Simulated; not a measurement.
# Tl2PtF6 (started from the K2PtCl6 type) (Fm-3m): Hubbard U and Hund's J by constrained RPA

How strongly is the local Coulomb interaction screened in Tl2PtF6 (started from the K2PtCl6 type) (Fm-3m)?

Program: an electronic-structure code. Level of theory: non-magnetic PBE, then constrained RPA, plane waves, PAW. Results are calculated unless marked as measured.

The structure was built from a prototype and need not be the compound's stable phase.

## (1) The starting structure

Symmetry: Fm-3m, No. 225, cubic system. Conventional cell: a = 8.862 Å, b = 8.862 Å, c = 8.862 Å, α = 90.00°, β = 90.00°, γ = 90.00°. Nearest to Tl lie 12 F at 3.14 Å. Nearest to Pt lie 6 F at 1.97 Å. Nearest to F lie 1 Pt at 1.97 Å. Farther neighbours and most contacts between anions are not listed.

The structure was relaxed with PBE. The structure type comes from a generator and need not be one that this composition takes. The structure was generated from a model, not taken from a measurement. The runs that relaxed it are not among those shown. The program's search for lower electronic states was switched off, so nothing shows that the state found is the lowest. Spin-orbit coupling is left out unless a step names it. The default PAW set here is soft_2. Its files were made with PBE.

## (2) PBE bands and orbital weights

This step: DFT, PBE, plane waves, PAW.

File input.yaml:

```yaml
crystal:
  lattice:
    - [4.4309057, 0.0, 4.4309057]
    - [4.4309057, 4.4309057, 0.0]
    - [0.0, 4.4309057, 4.4309057]
  atoms:
    - { symbol: Tl, position: [0.25, 0.25, 0.25] }
    - { symbol: Tl, position: [0.75, 0.75, 0.75] }
    - { symbol: Pt, position: [0.0, 0.0, 0.0] }
    - { symbol: F, position: [0.2218631043, 0.2218631043, 0.7781368957] }
    - { symbol: F, position: [0.7781368957, 0.7781368957, 0.2218631043] }
    - { symbol: F, position: [0.2218631043, 0.7781368957, 0.2218631043] }
    - { symbol: F, position: [0.7781368957, 0.2218631043, 0.7781368957] }
    - { symbol: F, position: [0.7781368957, 0.2218631043, 0.2218631043] }
    - { symbol: F, position: [0.2218631043, 0.7781368957, 0.7781368957] }
kpoints:
  mp_grid: { grid: [4, 4, 4] }
  band_path:
    path:
      - [[0.0, 0.0, 0.0], [0.5, 0.0, 0.5], [0.625, 0.25, 0.625]]
      - [[0.375, 0.375, 0.75], [0.0, 0.0, 0.0], [0.5, 0.5, 0.5], [0.5, 0.25, 0.75], [0.5, 0.0, 0.5]]
    npoints: 10
hamiltonian:
  xc: pbe
scf:
  occupations: { method: gaussian, width: 0.08 }
  n_extra_bands: 19
  max_iter: 150
  lower_state_search: "off"
output:
  eigenvalues: true
  forces: true
  stress: true
  fatbands: true
  write_density: true
  write_potential: true
  elf: true
  volumetric_format: npy
```

On the command line:

```
$ dft run input.yaml --threads 4 --pin off --max-ram 14745MiB --backend cpu --events-out ev --progress --plain --runs-dir out
```

Numbers of over 12 decimals in the logs are rounded to 6 here.

Output:

```text
scf.n_extra_bands = 19 over 43 filled bands (N_el = 86.0): the run solves 62 bands
Engine: dft, aarch64-unknown-linux-gnu
Pseudopotentials: kind: paw
Pseudopotential: Tl, paw, valence charge 13, recommended cutoff 420 eV (normal), Tl.paw
Pseudopotential: Pt, paw, valence charge 18, recommended cutoff 420 eV (normal), Pt.paw
Pseudopotential: F, paw, valence charge 7, recommended cutoff 420 eV (normal), F.paw
Functional definition: PBE
  parameter kappa = 0.804
  parameter beta = 0.066725
  exchange = pbe_x(kappa = kappa, mu = beta*pi^2/3)
  correlation = pbe_c(beta = beta)
Crystal: 9 atoms, lattice volume = 173.983 Å³
Basis set: ecut = 420 eV, 3479 PW (Γ), exchange–correlation on 90×90×90 points (8 copies of the dense FFT grid, shifted against one another)
Bands: 62, of which v1, the nominal top of the filled ones, is band 43 counted from 1 (42 counted from 0)
Symmetry: 48 space group operations
Space group: Fm-3m (ITA 225), of the structure as read, at distance tolerance 5.6e-5 Å
k-points: 8 of 64
Non-local potential: Tl, projectors of the file, l = 0: 2, l = 1: 2, l = 2: 2, l = 3: 1
Non-local potential: Pt, projectors of the file, l = 0: 3, l = 1: 2, l = 2: 2, l = 3: 1
Non-local potential: F, projectors of the file, l = 0: 2, l = 1: 2, l = 2: 1
PAW form: soft (Blöchl's): semilocal exchange-correlation on the pseudo side does not see the compensation charge
PAW one-centre angular grid: Tl, 590 points (default); XC on 64 Gauss nodes
PAW one-centre angular grid: Pt, 590 points (default); XC on 64 Gauss nodes
PAW one-centre angular grid: F, 110 points (default); XC on 64 Gauss nodes
Initial density: superposition of atomic densities (neutral atoms: chi_scale 0, normalization atom), corrected by the library's trained network
Initial wavefunctions: pseudopotential atomic-orbital guess
Functional: x = pbe(κ = 0.804, μ = 0.219515), c = pbe(β = 0.066725)
SCF iter   1: F=—  HF=-40259.990946 eV  |F-HF|=—  |Δ(HF+E_count)|=         —  Δρ=1.84e-3  dr2=3.02e-3  ethr=1.77e-3  ⟨swp⟩=5.6  Hψ=1877  notcnv=0  defer=60
preconditioner: auto → Resta (q_TF=auto, 2.426 Å⁻¹)  ε∞=3.1  [insulator: Δε(μ)=2.393 eV  Ē_g=16.968 eV  σ=0.080 eV  W_gap=1.00  n_scr=50 (ndim 8)  ℏωp=24.9 eV  f_vac=0.176  D(μ)=0.00/eV (n_scr^D=0)  ε∞_Penn≈3.1]
SCF iter   2: F=—  HF=-40259.993818 eV  |F-HF|=—  |Δ(HF+E_count)|=   2.87e-3  Δρ=9.15e-4  dr2=4.99e-4  ethr=3.51e-6  ⟨swp⟩=2.6  Hψ=965  notcnv=0  defer=71
SCF iter   3: F=—  HF=-40259.994147 eV  |F-HF|=—  |Δ(HF+E_count)|=   3.28e-4  Δρ=2.88e-4  dr2=1.06e-4  ethr=5.81e-7  ⟨swp⟩=2.1  Hψ=667  notcnv=0  defer=71
SCF iter   4: F=—  HF=-40259.994188 eV  |F-HF|=—  |Δ(HF+E_count)|=   4.11e-5  Δρ=1.15e-4  dr2=2.37e-5  ethr=1.23e-7  ⟨swp⟩=2.0  Hψ=702  notcnv=0  defer=71
SCF iter   5: F=—  HF=-40259.994358 eV  |F-HF|=—  |Δ(HF+E_count)|=   1.70e-4  Δρ=3.11e-5  dr2=2.55e-6  ethr=2.76e-8  ⟨swp⟩=2.0  Hψ=576  notcnv=0  defer=71
SCF iter   6: F=—  HF=-40259.994357 eV  |F-HF|=—  |Δ(HF+E_count)|=   6.03e-7  Δρ=1.34e-5  dr2=4.20e-7  ethr=2.96e-9  ⟨swp⟩=2.0  Hψ=586  notcnv=0  defer=71
SCF iter   7: F=-40259.994357 eV  HF=-40259.994357 eV  |F-HF|=1.03e-8  |Δ(HF+E_count)|=   1.64e-7  Δρ=2.94e-6  dr2=2.24e-8  ethr=1.16e-10  ⟨swp⟩=16.1  Hψ=3594  notcnv=0
SCF 1 converged in 7 iterations: F = -40259.994357 eV  dr2 = 2.24e-8
  greatest PAW one-centre occupation: 1.000 electrons in one spin orbital (limit 2), on the Pt atom at site 2 (counted from 0), in its partial waves of l = 0
NSCF: frozen V_eff on 62 k-points
SCF converged after 7 iterations
Free energy (F): -40259.994357 eV
Harris-Foulkes:  -40259.994357 eV  (|F-HF|=1.03e-8)
Internal energy: -40259.994357 eV  (E = F + TS)
E sigma→0 (E₀):  -40259.994357 eV
Fermi energy:    4.647266 eV
--- Per-component energies (eV) ---
  E_band       = -806.704774
  E_kinetic    = 2524.810707
  E_local      = -9834.574120  (includes V_loc(G=0)·N_el)
  E_nonlocal   = 1275.932608
  E_hartree    = 3818.630276
  E_xc         = -1198.021397
  E_vxc        = -1194.045989  (∫ρ·V_xc dr)
  E_paw        = -30976.264591  (= ΣΔE_a)
  E_vpaw       = -1216.096452  (= ΣTr[D̂ρ^β])
  E_aug_tail   = 0.012546  (compensation charges beyond the density's cutoff)
  E_ewald      = -5870.520387
  E_smearing   = -0.000000  (= −TS)
  E_closure    = 0.000000  (closes the sum)
  Σ components = -40259.994357   (vs F -40259.994357, Δ=0.00e0)
--- Forces (eV/Å), atoms counted from 1 ---
  atom   1  Tl    -0.00000000     0.00000000     0.00000000
  atom   2  Tl    -0.00000000     0.00000000     0.00000000
  atom   3  Pt    -0.00000000     0.00000000    -0.00000000
  atom   4  F      0.00015247    -0.00000000     0.00000000
  atom   5  F     -0.00015247     0.00000000     0.00000000
  atom   6  F     -0.00000000    -0.00000000     0.00015247
  atom   7  F     -0.00000000     0.00000000    -0.00015247
  atom   8  F      0.00000000     0.00015247     0.00000000
  atom   9  F     -0.00000000    -0.00015247     0.00000000
  max |Σ_I F_I| component: 4.15e-18 eV/Å
--- Stress (GPa, compression-positive) ---
        0.008526       0.000000       0.000000
        0.000000       0.008526      -0.000000
       -0.000000       0.000000       0.008526
  P = ⅓ Tr σ = 0.0085 GPa (0.085 kbar)
--- Band table (eV; the first three rows and the last of 8) ---
  k-point 0: bands = [... 39 lower, 1.3242, 3.0103, 3.0103, 3.0103, 6.3244, 6.3244, 9.2793, 9.2793, ... 15 higher]
  k-point 1: bands = [... 39 lower, 1.5436, 3.0928, 3.0928, 3.2122, 6.2697, 6.2697, 8.8405, 9.2631, ... 15 higher]
  k-point 2: bands = [... 39 lower, 2.0800, 3.1701, 3.1701, 3.4165, 6.2146, 6.2146, 8.5057, 8.6672, ... 15 higher]
  k-point 7: bands = [... 39 lower, 1.9020, 3.2897, 3.3783, 3.3783, 5.9986, 6.2365, 7.6792, 8.1111, ... 15 higher]
```

The job ended after 8.7 s (4 threads of Arm Neoverse V1, shared host; peak memory 0.72 GiB; 34 s of CPU time).

In the SCF lines HF is the Harris–Foulkes energy and dr2 the Hartree energy of the density residual, in eV; the loop may stop once dr2 is under the threshold and the program's other checks hold. Hψ counts applications of the Hamiltonian.

This step gave:

* pressure: 0.008526 GPa
* filled bands: 43
* gap: 2.396 eV
* valence top at: X
* conduction bottom at: X
* least direct gap: 2.396 eV

The gap is direct, at (0.500, 0.000, 0.500).

Electronic bands along the path, in eV, zero at the Fermi level:

```csv
point,band 40,band 41,band 42,band 43,band 44,band 45,band 46,band 47
Γ,-3.32,-1.64,-1.64,-1.64,1.68,1.68,4.63,4.63
halfway,-3.06,-1.50,-1.50,-1.42,1.49,1.68,4.00,4.14
X,-2.39,-1.36,-1.36,-1.20,1.20,1.68,2.87,3.75
halfway,-2.44,-1.36,-1.34,-1.21,1.23,1.66,2.90,3.73
U,-2.57,-1.38,-1.29,-1.24,1.33,1.62,3.02,3.73
jump to K,-2.57,-1.38,-1.29,-1.24,1.33,1.62,3.02,3.73
halfway,-3.11,-1.53,-1.48,-1.39,1.58,1.61,3.98,4.41
Γ,-3.32,-1.64,-1.64,-1.64,1.68,1.68,4.63,4.63
halfway,-3.10,-1.55,-1.55,-1.44,1.62,1.62,4.19,4.62
L,-2.57,-1.48,-1.48,-1.23,1.57,1.57,3.86,4.02
halfway,-2.66,-1.43,-1.37,-1.24,1.46,1.58,3.39,3.73
W,-2.75,-1.36,-1.27,-1.27,1.35,1.59,3.03,3.46
halfway,-2.49,-1.36,-1.33,-1.22,1.26,1.65,2.93,3.62
X,-2.39,-1.36,-1.36,-1.20,1.20,1.68,2.87,3.75
```

Of the projections kept (Pt 5d, F 2p), the largest for each band there; the rest of the weight can lie on other orbitals:

```csv
point,band 40,band 41,band 42,band 43,band 44,band 45,band 46,band 47
Γ,F 2p 1.00,Pt 5d 0.59,Pt 5d 0.59,Pt 5d 0.59,Pt 5d 0.53,Pt 5d 0.53,F 2p 0.12,F 2p 0.12
X,F 2p 0.52,Pt 5d 0.53,Pt 5d 0.53,F 2p 0.49,Pt 5d 0.48,Pt 5d 0.53,F 2p 0.12,F 2p 0.09
U,F 2p 0.47,Pt 5d 0.54,Pt 5d 0.49,F 2p 0.48,Pt 5d 0.50,Pt 5d 0.53,F 2p 0.09,F 2p 0.08
K,F 2p 0.47,Pt 5d 0.54,Pt 5d 0.49,F 2p 0.48,Pt 5d 0.50,Pt 5d 0.53,F 2p 0.09,F 2p 0.08
Γ,F 2p 1.00,Pt 5d 0.59,Pt 5d 0.59,Pt 5d 0.59,Pt 5d 0.53,Pt 5d 0.53,F 2p 0.12,F 2p 0.12
L,F 2p 0.49,Pt 5d 0.56,Pt 5d 0.56,F 2p 0.49,Pt 5d 0.53,Pt 5d 0.53,F 2p 0.02,F 2p 0.02
```

Valence density in the ac plane of the conventional cell at fractional y = 0.000, with atoms of Pt and F within 0.2 Å of it. It is the smooth field of the valence electrons, not physical close to the nuclei.

Ten even steps from '0' (0 e/Å³) to '9' (12 e/Å³), each cell a mean:
```
8510275100000000003741037
3200011000000000000110012
0000000000000000000000000
1000000000000000000000001
7300000000000000000000015
8300000000025410000000016
2100000000049710000000002
0000000000024300000000000
0000000000001000000000000
0000000000001100000000000
0000002310135420023100000
0000017930159830169300000
0000015620158720147200000
0000001100023210011000000
0000000000000000000000000
0000000000001100000000000
0000000000037510000000000
5200000000039610000000014
9400000000012200000000017
4200000000000000000000003
1000000000000000000000000
1000000000000000000000001
5310132000000000001320024
9510397100000000004961038
```
Columns run along a (8.9 Å), rows up along c (8.9 Å), edges of the conventional cell, whose origin can differ from the input's. Atoms in or near the plane, at fractional coordinates: Pt at (0.00, 0.00), Pt at (0.50, 0.50), F at (0.22, 0.00), F at (0.72, 0.50), F at (0.28, 0.50), F at (0.78, 0.00), F at (0.00, 0.22), F at (0.50, 0.72), F at (0.00, 0.78), F at (0.50, 0.28).

Electrostatic potential energy in the ac plane of the conventional cell at fractional y = 0.000, with atoms of Pt and F within 0.2 Å of it. With pseudopotentials it is smooth inside the atoms' cores, unlike the true potential.

Ten even steps from '_' (-57 eV) to '@' (11 eV), each cell a mean:
```
____==##==::--##@@@@@@@@@@@@@@@@@@@@==::--****..__
..--##%%%%####@@@@@@@@@@@@@@@@@@@@@@%%**##@@%%++::
**##%%@@@@@@@@@@@@@@@@@@@@@@@@@@@@@@@@@@@@@@@@%%##
++##@@@@@@@@@@@@@@@@@@@@@@@@@@@@@@@@@@@@@@@@@@%%**
::==@@@@@@@@@@@@@@@@@@@@%%%%@@@@@@@@@@@@@@@@@@##--
::==@@@@@@@@@@@@@@@@@@++--==%%@@@@@@@@@@@@@@@@**--
++##@@@@@@@@@@@@@@@@%%==::::**@@@@@@@@@@@@@@@@@@**
@@@@@@@@@@@@@@@@@@@@@@++--==%%@@@@@@@@@@@@@@@@@@@@
@@@@@@@@@@@@@@@@@@@@@@%%####@@@@@@@@@@@@@@@@@@@@@@
@@@@@@@@@@@@@@@@@@@@%%**==++##%%@@@@@@@@@@@@@@@@@@
@@@@@@@@@@%%++==**%%++..____--##%%++==##@@@@@@@@@@
@@@@@@@@@@**::::==##--______..****::::==%%@@@@@@@@
@@@@@@@@@@##--::==##==______..****----++@@@@@@@@@@
@@@@@@@@@@@@####%%%%##--..::++%%@@##**%%@@@@@@@@@@
@@@@@@@@@@@@@@@@@@@@%%##**##%%@@@@@@@@@@@@@@@@@@@@
@@@@@@@@@@@@@@@@@@@@@@##++**%%@@@@@@@@@@@@@@@@@@@@
%%@@@@@@@@@@@@@@@@@@@@==::--##@@@@@@@@@@@@@@@@@@%%
--**@@@@@@@@@@@@@@@@@@==::--##@@@@@@@@@@@@@@@@%%==
::==%%@@@@@@@@@@@@@@@@##++**@@@@@@@@@@@@@@@@@@**::
--++@@@@@@@@@@@@@@@@@@@@@@@@@@@@@@@@@@@@@@@@@@##--
##%%@@@@@@@@@@@@@@@@@@@@@@@@@@@@@@@@@@@@@@@@@@%%##
==**%%@@@@@@@@@@@@@@@@@@@@@@@@@@@@@@@@@@@@@@%%##++
__..**%%**==++%%@@@@@@@@@@@@@@@@@@@@**==++%%##--__
____--##--::::**@@@@@@@@@@@@@@@@@@%%==::::****..__
```
Columns run along a (8.9 Å; values clipped at the 3rd and 97th percentile), rows up along c (8.9 Å), edges of the conventional cell, whose origin can differ from the input's. Atoms in or near the plane, at fractional coordinates: Pt at (0.00, 0.00), Pt at (0.50, 0.50), F at (0.22, 0.00), F at (0.72, 0.50), F at (0.28, 0.50), F at (0.78, 0.00), F at (0.00, 0.22), F at (0.50, 0.72), F at (0.00, 0.78), F at (0.50, 0.28).

## (3) Constrained RPA: Pt eg, bands c1 to c2, 4×4×4 mesh, medium accuracy

Constrained RPA screens the interaction with every transition except those inside the target bands, which a later many-body model would treat itself.

This step: constrained RPA on PBE, plane waves, PAW.

input.yaml, the sections that differ from step 2:

```yaml
kpoints:
  mp_grid: { grid: [4, 4, 4] }
output:
  crpa:
    kmesh: [4, 4, 4]
    target_bands: [c1, c2]
    projections: [{ species: Pt, l: d, shell: 5, orbitals: [dz2, dx2-y2] }]
  local_orbitals:
    kmesh: [8, 8, 8]
    orbitals: [{ species: Pt, l: d, shell: 5, orbitals: [dz2, dx2-y2] }]
    window: { bands: [c1, c2] }
    seedname: lo
# crystal, hamiltonian, scf: as in step 2
```

Output:

```text
[...]
Crystal: 9 atoms, lattice volume = 173.983 Å³
Basis set: ecut = 420 eV, 3479 PW (Γ)
Bands: 62, of which v1, the nominal top of the filled ones, is band 43 counted from 1 (42 counted from 0)
Symmetry: 48 space group operations
[...]
k-points: 8 of 64
[...]
SCF iter   1: F=—  HF=-40259.991168 eV  |F-HF|=—  |Δ(HF+E_count)|=         —  Δρ=1.84e-3  dr2=3.02e-3  ethr=1.77e-3  ⟨swp⟩=5.6  Hψ=1877  notcnv=0  defer=60
[...]
SCF iter   7: F=-40259.994410 eV  HF=-40259.994410 eV  |F-HF|=1.03e-8  |Δ(HF+E_count)|=   1.65e-7  Δρ=2.94e-6  dr2=2.24e-8  ethr=1.16e-10  ⟨swp⟩=11.1  Hψ=1985  notcnv=0
SCF 1 converged in 7 iterations: F = -40259.994410 eV  dr2 = 2.24e-8
[...]
NSCF: frozen V_eff on 32 k-points
[...]
cRPA screening: q 1/64
cRPA screening: q 2/64
cRPA screening: q 10/64 (q-point 3)
cRPA screening: q 14/64 (q-point 6)
cRPA screening: q 20/64 (q-point 7)
cRPA screening: q 44/64 (q-point 8)
cRPA screening: q 56/64 (q-point 11)
cRPA screening: q 59/64 (q-point 28)
SCF converged after 7 iterations
Free energy (F): -40259.994410 eV
[...]
Internal energy: -40259.994410 eV  (E = F + TS)
E sigma→0 (E₀):  -40259.994410 eV
Fermi energy:    4.647300 eV
[...]
--- Band table (eV; the first three rows and the last of 8) ---
  k-point 0: bands = [... 39 lower, 1.3242, 3.0103, 3.0103, 3.0103, 6.3244, 6.3244, 9.2793, 9.2793, ... 15 higher]
  k-point 1: bands = [... 39 lower, 1.5436, 3.0928, 3.0928, 3.2123, 6.2697, 6.2697, 8.8404, 9.2631, ... 15 higher]
  k-point 2: bands = [... 39 lower, 2.0800, 3.1701, 3.1701, 3.4165, 6.2147, 6.2147, 8.5057, 8.6672, ... 15 higher]
  k-point 7: bands = [... 39 lower, 1.9020, 3.2898, 3.3784, 3.3784, 5.9986, 6.2365, 7.6792, 8.1111, ... 15 higher]
--- cRPA (band scheme, projected local orbitals): target bands 44..45 (1-based), 2 Wannier function(s), 4×4×4 mesh, 90 bands' worth read of 95 solved, ecut_chi 136.0 eV, v(q+G=0) probe_charge, pair densities all_electron ---
  bands read: the sum over 90 bands ends inside a degenerate multiplet in 13 slots, whose members it reads at an even weight; the widest, k=0: bands 89 to 91 (counted from 1) at 2/3 each
  χ-basis size per q: N_G = 609..636
  window electrons = 0.0000, filled by tetrahedron_uncorrected; constrained ε̄⁻¹(q = 0, 0) head = 0.378033; min gauge Gram eig = 0.4849
  Kanamori averages over each shell's own Wannier functions (sites counted from 0, functions from 1):
    Site 2, 5D, 2 of 5 d orbitals (Wannier functions 1, 2; wannier90's mr 1, 4):
      screened: U = 4.5409 eV, U' = 3.7662 eV, J = 0.3874 eV
      screened, to within: U = 5.4e-3 eV, U' = 5.4e-3 eV, J = 5.6e-4 eV
      bare: V = 11.4852 eV, V' = 10.1285 eV, J = 0.6783 eV
  Hermiticity witness max|P − P†| over intra, direct and exchange elements: 5.33e-15 eV (screened), 3.55e-15 eV (bare)
  Reality witness max|Im| over intra, direct and exchange elements: 1.58e-20 eV (screened), 5.51e-20 eV (bare)
```

Elapsed: 1.9 min, on 4 threads; peak memory 1.3 GiB; 7.3 min of CPU time.

Numbers from this step:

| Item | Value |
| --- | --- |
| U | 4.541 eV |
| U prime (inter-orbital) | 3.766 eV |
| J | 0.3874 eV |
| bare V | 11.49 eV |
| bare J | 0.6783 eV |
| stated bound on U | 0.005321 eV |
| U over bare V | 0.3954 |
| electrons in the window | 0 |
| head of the constrained inverse dielectric matrix | 0.3780 |
| least eigenvalue of the projection's overlap | 0.4849 |
| target functions | 2 |
| bands in the sums | 90 |
| r.m.s. miss of the model bands | 2.88e-5 eV |
| width of the target bands | 0.4852 eV |
| weight of the projected orbitals in the window | 0.5217 |

On the Pt eg shell, screening brings the on-site interaction from 11.5 eV down to U = 4.54 eV.

Kanamori averages over each shell's functions. Crpa shells, by row:

```csv
site,element,shell,orbitals,U (eV),U' (eV),J (eV),bare V (eV),bare V' (eV),bare J (eV),bound on U (eV)
3,Pt,5D,2,4.541,3.766,0.3874,11.49,10.13,0.6783,0.005321
```

Density-density elements U_iijj, eV. U matrix, by row:

```csv
orbital,Pt3 dz2,Pt3 dx2-y2
Pt3 dz2,4.541,3.766
Pt3 dx2-y2,3.766,4.541
```

Exchange elements U_ijji, eV. J matrix, by row:

```csv
orbital,Pt3 dz2,Pt3 dx2-y2
Pt3 dz2,-,0.387
Pt3 dx2-y2,0.387,-
```

Projected local orbitals of the target window. Electronic bands along the path, in eV, zero at the Fermi level; # counts the bands kept:

```csv
point,#1,#2
Γ,1.68,1.68
halfway,1.49,1.68
X,1.20,1.68
halfway,1.23,1.66
U,1.33,1.62
jump to K,1.33,1.62
halfway,1.58,1.61
Γ,1.68,1.68
halfway,1.62,1.62
L,1.57,1.57
halfway,1.46,1.58
W,1.35,1.59
halfway,1.26,1.65
X,1.20,1.68
```

The same for Kohn-Sham, solved directly:

```csv
point,#1,#2
Γ,1.68,1.68
X,1.20,1.68
U,1.33,1.62
K,1.33,1.62
Γ,1.68,1.68
L,1.57,1.57
W,1.35,1.59
X,1.20,1.68
```

The first set of electronic bands as a text plot (rows in eV, shown from 1.2 to 1.6 only):

```
    1.6 |    **              ***                  *
    1.5 |                                          *
    1.5 |                                           *
    1.5 |                    **
    1.5 |      *                                     *
    1.5 |
    1.5 |                                             *
    1.5 |                   *
    1.4 |
    1.4 |       *                                      *
    1.4 |
    1.4 |                  *                            *
    1.4 |
    1.4 |                                                *
    1.3 |        *                                        **
    1.3 |                 *
    1.3 |                                                   *
    1.3 |                *
    1.3 |                                                    *
    1.3 |         **    *
    1.3 |
    1.2 |              *                                      *
    1.2 |           *
    1.2 |            **                                        **
         Γ           X  U|K            Γ         L        W     X
```

Onsite levels, by row:

```csv
orbital,level less Fermi level (eV)
Pt3 dz2,1.538
Pt3 dx2-y2,1.538
```

Largest distinct elements between sites. Hoppings, by row:

```csv
from,to,cell,distance (Å),t (eV)
Pt3 dx2-y2,Pt3 dx2-y2,1 0 -1,6.266,0.0426
Pt3 dz2,Pt3 dz2,1 -1 0,6.266,0.0285
Pt3 dz2,Pt3 dx2-y2,-1 1 0,6.266,0.0245
Pt3 dz2,Pt3 dz2,-1 0 1,6.266,-0.0139
Pt3 dz2,Pt3 dz2,1 -1 1,8.862,-0.0092
Pt3 dx2-y2,Pt3 dx2-y2,-1 -1 1,8.862,-0.0073
Pt3 dz2,Pt3 dz2,-1 1 1,8.862,-0.0036
Pt3 dx2-y2,Pt3 dz2,1 -1 -1,8.862,-0.0032
Pt3 dx2-y2,Pt3 dx2-y2,-1 1 -1,8.862,-0.0018
Pt3 dx2-y2,Pt3 dx2-y2,2 -1 0,10.85,9.00e-4
Pt3 dz2,Pt3 dz2,2 0 -2,12.53,-5.00e-4
Pt3 dx2-y2,Pt3 dx2-y2,0 2 -2,12.53,-4.00e-4
```

[end of part 1 of 2]

[Paths, hosts, dates, memory and timing lines, banners, echoed tables and standing remarks are left out of the program output.]

[Logs are printed without paths, hosts, clocks, repeated set-up lines and the standing remarks that a program may print on its own settings, such as how far it seeks lower states.]

[Runs of the session that timed out or met a known fault of the program may be left out.]

[Hosts, paths, dates, database ids (printed as entryN), source tags and the programs' standing remarks are cut or masked in the printed files.]
